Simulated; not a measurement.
**SiTe2 monolayer (2H): phonon inputs changed**

Which inputs matter for the phonons of SiTe2 monolayer (2H), and which break the run?

Calculated with an electronic-structure code; DFT PBE, scalar-relativistic, plane waves, PAW.

Report form: the programs' logs are mostly left out.

## Step 1: Set-up

The cell holds 3 atoms: 1 Si and 2 Te. Cell: a = 3.576 Å, b = 3.576 Å, c = 31.000 Å, α = 90.0°, β = 90.0°, γ = 120.0°. Vacuum lies along c.

## Step 2: Zone-centre response

The cell comes from relaxations at this level that are not shown. The zone centre comes first: it holds the modes that light can see, as far as symmetry allows. No field response is asked, since the mesh shows no gap.

Contents of input.yaml:

```yaml
crystal:
  lattice:
    - [3.5762800656, 0.0, 0.0]
    - [-1.7881400328, 3.0971493879, 0.0]
    - [0.0, 0.0, 31.0]
  atoms:
    - { symbol: Si, position: [0.3333333333, 0.6666666667, 0.3225806452] }
    - { symbol: Te, position: [0.6666666667, 0.3333333333, 0.3840501299] }
    - { symbol: Te, position: [0.6666666667, 0.3333333333, 0.2611111605] }
  periodic: [true, true, false]
kpoints:
  mp_grid: { grid: [18, 18, 1] }
hamiltonian:
  xc: pbe
scf:
  occupations: { method: methfessel_paxton, width: 0.15 }
output:
  eigenvalues: true
phonons:
  method: dfpt
```

Started as:

```
$ dft run input.yaml --threads 8 --pin off --max-ram 14336MiB --backend cpu --events-out ev --progress --plain --runs-dir out
```

Run time: 34 s. Hardware: 8 threads of Intel Xeon 6975P-C (Granite Rapids), shared host; peak memory 2.7 GiB; 4 min of CPU time.

This step gave:

| Item | Value |
| --- | --- |
| gap on the k-mesh | 0 eV |
| sum-rule residual before enforcement | 2.32e-5 eV/Å² |
| point group | -6m2 |
| area per atom | 3.692 Å² |
| highest optical mode at the zone centre (no LO-TO term) | 162.7 cm⁻¹ |
| lowest optical zone-centre mode | 58.02 cm⁻¹ |

Patterns of degenerate modes are one choice out of their space. Modes at Γ, with each element's share of the kinetic energy:

```csv
mode,frequency (cm⁻¹),symmetry,Si %,Te %
1,0.0,acoustic,10,90
2,0.0,acoustic,10,90
3,0.0,acoustic,10,90
4,58.0,E'',0,100
5,58.0,E'',0,100
6,128.0,A1',0,100
7,160.8,E',90,10
8,160.8,E',90,10
9,162.7,A2'',90,10
```

Displacements in mode 4 (58.0 cm⁻¹), the largest set to 1:
```
Si1  0.00  0.00  0.00
Te2  1.00 -0.97  0.00
Te3 -1.00  0.97  0.00
```

Displacements in mode 8 (160.8 cm⁻¹), the largest set to 1:
```
Si1  0.00  1.00  0.00
Te2  0.00 -0.11  0.00
Te3  0.00 -0.11  0.00
```

Before it was imposed, the acoustic sum rule was missed by 2.3e-5 eV/Å². Small misses are needed for a sound result but don't prove that mesh and cutoff are converged. The lowest optical mode is real, 58.0 cm⁻¹.

## Step 3: Phonons on a q mesh

Stability and thermal properties need the whole zone. Linear response on a 6×6×1 q mesh gives force constants as far as a supercell of that size would.

Changes to input.yaml since step 2:

```diff
@@ -20 +20,10 @@
   method: dfpt
+  qmesh: [6, 6, 1]
+  temperatures: { t_max: 1000, t_step: 50 }
+  qpath:
+    path:
+      - [0.0, 0.0, 0.0]
+      - [0.5, 0.0, 0.0]
+      - [0.33333333, 0.33333333, 0.0]
+      - [0.0, 0.0, 0.0]
+    npoints: 10
```

The job ended after 7.3 min (8 threads; peak memory 5.2 GiB).

Numbers from this step:

| Property | Result |
| --- | --- |
| sum-rule residual before enforcement | 4.83e-5 eV/Å² |
| lowest frequency on the path | -27.76 cm⁻¹ |
| highest frequency on the path or at a solved wavevector | 247 cm⁻¹ |
| lowest mode on the q mesh (acoustic modes at Γ apart) | -27.76 cm⁻¹ |

Frequencies (cm⁻¹) solved at each irreducible wavevector; negative means imaginary. Frequencies by wavevector, by row:

```csv
q in reciprocal lattice units,star,mode 1,mode 2,mode 3,mode 4,mode 5,mode 6,mode 7,mode 8,mode 9
0 0 0,1,0,0,0,58,58,128,160.8,160.8,162.7
0 0.1667 0,6,-18.1,29,49.1,54.3,61.5,110.5,158,165.6,176.9
0 0.3333 0,6,7.3,42.6,65.4,67.2,76.7,99.8,102.5,172.9,222.5
0 -0.5 0,3,-27.8,45.3,68.3,74.2,87,89.5,112.8,179.6,247
0.1667 0.1667 0,6,-20,43.1,62.3,70.2,73.9,105.2,162.6,177.2,214.5
0.1667 0.3333 0,12,20.9,48.6,49.9,75.8,86,101.1,139.6,184,235.2
0.3333 0.3333 0,2,38.9,54.8,68.4,70.8,99,101.6,127.4,194,246.2
```

Symmetry leaves 7 wavevectors to solve. The lowest mode among them, the acoustic zeros apart, lies at q = (0, -0.5, 0) and is imaginary, 27.8i cm⁻¹, so the energy falls along it.

## Step 4: Test: a path without a q mesh

The change under test: a path without a q mesh. Against the base run the input also has a cap on SCF iterations.

input.yaml, the sections that differ from step 3:

```yaml
scf:
  occupations: { method: methfessel_paxton, width: 0.15 }
  max_iter: 100
phonons:
  method: dfpt
  qpath: { path: [[0, 0, 0], [0.5, 0, 0]], npoints: 10 }
# crystal, kpoints, hamiltonian, output: as in step 3
```

Wall time 0.02 s (8 threads); peak memory 0.044 GiB.

The input was rejected at the start.

The program's message: “Error: invalid value for `phonons.qpath`: set with method: dfpt but no qmesh — the dispersion is interpolated from the force constants that qmesh's solves give; without qmesh the run has at most the z …”

The fault put into the input: a path without a q mesh.

## Step 5: Test: response accuracy low

The change under test: response accuracy low. The key sets when the response loops end. Against the base run the input also has a 2×2×1 q mesh.

input.yaml, the sections that differ from step 4:

```yaml
scf:
  occupations: { method: methfessel_paxton, width: 0.15 }
phonons:
  method: dfpt
  qmesh: [2, 2, 1]
  temperatures: { t_max: 1000, t_step: 50 }
  qpath:
    path:
      - [0.0, 0.0, 0.0]
      - [0.5, 0.0, 0.0]
      - [0.33333333, 0.33333333, 0.0]
      - [0.0, 0.0, 0.0]
    npoints: 10
  response_accuracy: low
# crystal, kpoints, hamiltonian, output: as in step 4
```

Wall time 58 s (8 threads); peak memory 2.3 GiB; 7.1 min of CPU time.

This step gave:

| Property | Result |
| --- | --- |
| sum-rule residual before enforcement | 2.76e-4 eV/Å² |

Frequencies (cm⁻¹) solved at each irreducible wavevector; negative means imaginary. Frequencies by wavevector, by row:

```csv
q in reciprocal lattice units,star,mode 1,mode 2,mode 3,mode 4,mode 5,mode 6,mode 7,mode 8,mode 9
0 0 0,1,0,0,0,58,58,128,160.8,160.8,162.7
0 -0.5 0,3,-27.8,45.3,68.3,74.2,87,89.5,112.8,179.6,247
```

Patterns of degenerate modes are one choice out of their space. The modes at Γ (shares of kinetic energy by element, %):

```csv
mode,frequency (cm⁻¹),symmetry,Si %,Te %
1,0.0,acoustic,10,90
2,0.0,acoustic,10,90
3,0.0,acoustic,10,90
4,58.0,E'',0,100
5,58.0,E'',0,100
6,128.0,A1',0,100
7,160.8,E',90,10
8,160.8,E',90,10
9,162.7,A2'',90,10
```

With response accuracy low the modes at Γ move by less than 0.1 cm⁻¹.

## Step 6: Test: listed wavevectors

The change under test: listed wavevectors. Wavevectors can be solved one by one, with no interpolation.

input.yaml, the sections that differ from step 5:

```yaml
phonons:
  method: dfpt
  qpoints: [[0.5, 0, 0], [0.5, 0.5, 0], [0.25, 0, 0]]
# crystal, kpoints, hamiltonian, scf, output: as in step 5
```

Run time: 7.7 s. Hardware: 8 threads; peak memory 2 GiB.

The run ended with an error after its SCF cycle had converged; no result of it is taken.

The program's message: “the 18x18x1 k mesh cannot serve 1 of the 3 requested q, among them q = (0.25, 0, 0) of phonons.qpoints (the mesh's divisions times q: (4.5, 0, 0)), which it misses, and this state has partly filled ba …”

## Step 7: What came out

- highest optical mode at the zone centre (no LO-TO term), base: 163 cm⁻¹
- lowest optical zone-centre mode, base: 58.0 cm⁻¹
- highest optical mode at the zone centre (no LO-TO term), response accuracy low: 163 cm⁻¹
- lowest optical zone-centre mode, response accuracy low: 58.0 cm⁻¹

**Reading.** With a path without a q mesh the run was refused at the start: a path without a q mesh. With response accuracy low the modes at Γ move by less than 0.1 cm⁻¹. With listed wavevectors the run ended with an error. The base run itself has imaginary modes: it ran to its end, but the structure is not a minimum. With no gap, or one that is small against the smearing, the frequencies hang on the k mesh and the smearing, most of all near Kohn anomalies. In a sheet or slab the interpolated bending branch near Γ is rough, since the rotational sum rule isn't imposed. Spin-orbit coupling is left out, which can matter for the heavy elements here. A phonon run warned that its eigensolver left some bands unconverged in a pass. The starting cell was built on a prototype and not taken from a measurement. These are harmonic frequencies at zero temperature: anharmonic shifts, linewidths and thermal expansion are left out.

[Logs are printed without paths, hosts, clocks, repeated set-up lines and the standing remarks that a program may print on its own settings, such as how far it seeks lower states.]

[Hosts, paths, dates, database ids (printed as entryN), source tags and the programs' standing remarks are cut or masked in the printed files.]
